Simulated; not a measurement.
Computed results, one entry a study.

**6-layer 2H-WS2 (2H stacking) in a perpendicular field**

The cell holds 18 atoms: 12 S and 6 W. Its edges and angles: a = 3.155 Å, b = 3.155 Å, c = 51.527 Å, α = 90.0°, β = 90.0°, γ = 120.0°. Regions: layer 1: 2H-WS2, 3 atoms (2 S and 1 W); layer 2: 2H-WS2, 3 atoms (2 S and 1 W); layer 3: 2H-WS2, 3 atoms (2 S and 1 W); layer 4: 2H-WS2, 3 atoms (2 S and 1 W); layer 5: 2H-WS2, 3 atoms (2 S and 1 W); layer 6: 2H-WS2, 3 atoms (2 S and 1 W). Vacuum lies along c.

- method: plane-wave DFT, PBE-D3(BJ), built-in PAW (and 1 further level or step)
- program: unnamed code
- settings of one run: cutoff 420 eV, 18×18×1 k-mesh, Fermi-Dirac occupations, smearing width 0.02585 eV, 6 layers, stack 6-layer 2H-WS2 (2H stacking), PAW set soft 2
- cost: 6 runs, 23 min in all on 4 threads of Arm Neoverse V1, shared host (the runs of this entry)
- notes: The program’s warnings: xc potential rough in thin density. Semilocal functionals give gaps that are too small, and excitons are not included. Spin-orbit coupling is left out, which matters for the bands of elements this heavy.
- gap without field: 0.965 eV
- ionisation energy, upper face: 5.05 eV
- electron affinity, upper face: 4.08 eV
- equivalent conductor thickness, atoms held: 30.9 Å

The induced dipole equals that of a perfect conductor 30.90 Å thick, while the outer atoms lie 33.53 Å apart; an out-of-plane ε follows only once a thickness t is chosen, by 1 − 1/ε = 30.90 Å / t. The gap goes from 0.97 eV to 0.17 eV at 0.3 V/Å.

[Hosts, paths, dates, database ids (printed as entryN), source tags and the programs' standing remarks are cut or masked in the printed files.]

[Maps of the electrostatic potential energy from the program leave out the sawtooth potential of an applied field or a dipole correction, so their vacuum need not be flat; planar profiles and work functions include it.]
